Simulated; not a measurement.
# SiSn2 (model cell, started as antifluorite), mode at q = (0, 0.25, 0.25) of 10.8i cm⁻¹, pattern of space group no. 92: energy from the parent against largest atomic shift, fitted and tested on a withheld row

System: SiSn2 (model cell, started as antifluorite), mode at q = (0, 0.25, 0.25) of 10.8i cm⁻¹, pattern of space group no. 92, 4 Si and 8 Sn in the cell. Cell as run: a = 4.824, b = 4.824, c = 13.644 Å, angles 90.0, 90.0, 90.0°, 12 atoms. From the study “What SiSn2 (model cell, started as antifluorite) distorts into”.

Method: DFT PBE, scalar-relativistic, plane waves, PAW. Settings shared by all rows: cutoff 420 eV, Methfessel-Paxton occupations, smearing width 0.2 eV. How so shallow a well moves with the k mesh was not tested. Each path keeps the symmetry of its pattern, so a lower phase may lie along a pattern not tried. Spin-orbit coupling is left out, which can matter for the heavy elements here. The starting cell was built on a prototype and not taken from a measurement, so the phase need not exist.

Results; the value marked ? is withheld:

```tsv
largest atomic shift (Å)	energy from the parent (meV/atom)
0	0.000
0.04	-0.014
0.08	-0.048
0.14	-0.090
0.22	0.062
0.32	?
0.45	5.202
```

**Question.** Fit the rows given and predict the energy from the parent at largest atomic shift = 0.32 Å.

**Law.** Measured from the parent, where it is zero, the energy is expanded in even powers of the amplitude, as for a mode whose two signs are alike. In symbols, E = c2 u² + c4 u⁴ + c6 u⁶, with energy from the parent in meV/atom.

**Fit.** Least squares on 5 rows gives c2 = -8.84915, c4 = 221.491 and c6 = -251.519.

```tsv
largest atomic shift (Å)	computed	fit	computed − fit
0.04	-0.014	-0.0136	-0.0004
0.08	-0.048	-0.0476	-0.0004
0.14	-0.090	-0.0902	0.0002
0.22	0.062	0.0620	0.0000
0.45	5.202	5.2020	0.0000
```

The quadratic term is negative, so the parent is unstable along this mode; the fit's minimum lies at u = 0.144 Å, 0.0905 meV/atom down.

**Prediction.** At largest atomic shift = 0.32 Å the law predicts 1.1463 meV/atom. The computed value is 1.138 meV/atom, 0.0083 below the prediction (0.7 % of it). The row lies between fitted rows, so this is an interpolation. The miss is 31 times the rms residual of the fit, 0.0003.

Wall times in the study that this comes from, which may hold more runs than are used here (PBE, SiSn2, cutoff 420 eV), all on 4 threads of Arm Neoverse V2, shared host:

| run | atoms | charge | k-mesh | q-mesh | runs | wall time |
| --- | --- | --- | --- | --- | --- | --- |
| SCF | 3 | 0 | 6×6×6 | – | 1 | 0.57 s |
| cell relaxation | 3 | 0 | 12×12×12 | – | 3 | 5 to 18 s each |
| DFPT phonons | 3 | 0 | 12×12×12 | – | 2 | 20 to 56 s each |
| DFPT phonons | 3 | 0 | 12×12×12 | 4×4×4 | 1 | 15 min |
| SCF | 12 | 0 | 8×6×4 | – | 7 | 15 to 20 s each |
| cell relaxation | 12 | 0 | 8×6×4 | – | 1 | 6.5 min |
| SCF | 12 | 0 | 8×8×4 | – | 16 | 11 to 23 s each |
| SCF | 12 | -1 | 8×8×4 | – | 1 | 18 s |
| cell relaxation | 12 | 0 | 8×8×4 | – | 1 | 5.6 min |

[Logs are printed without paths, hosts, clocks, repeated set-up lines and the standing remarks that a program may print on its own settings, such as how far it seeks lower states.]

[Hosts, paths, dates, database ids (printed as entryN), source tags and the programs' standing remarks are cut or masked in the printed files.]
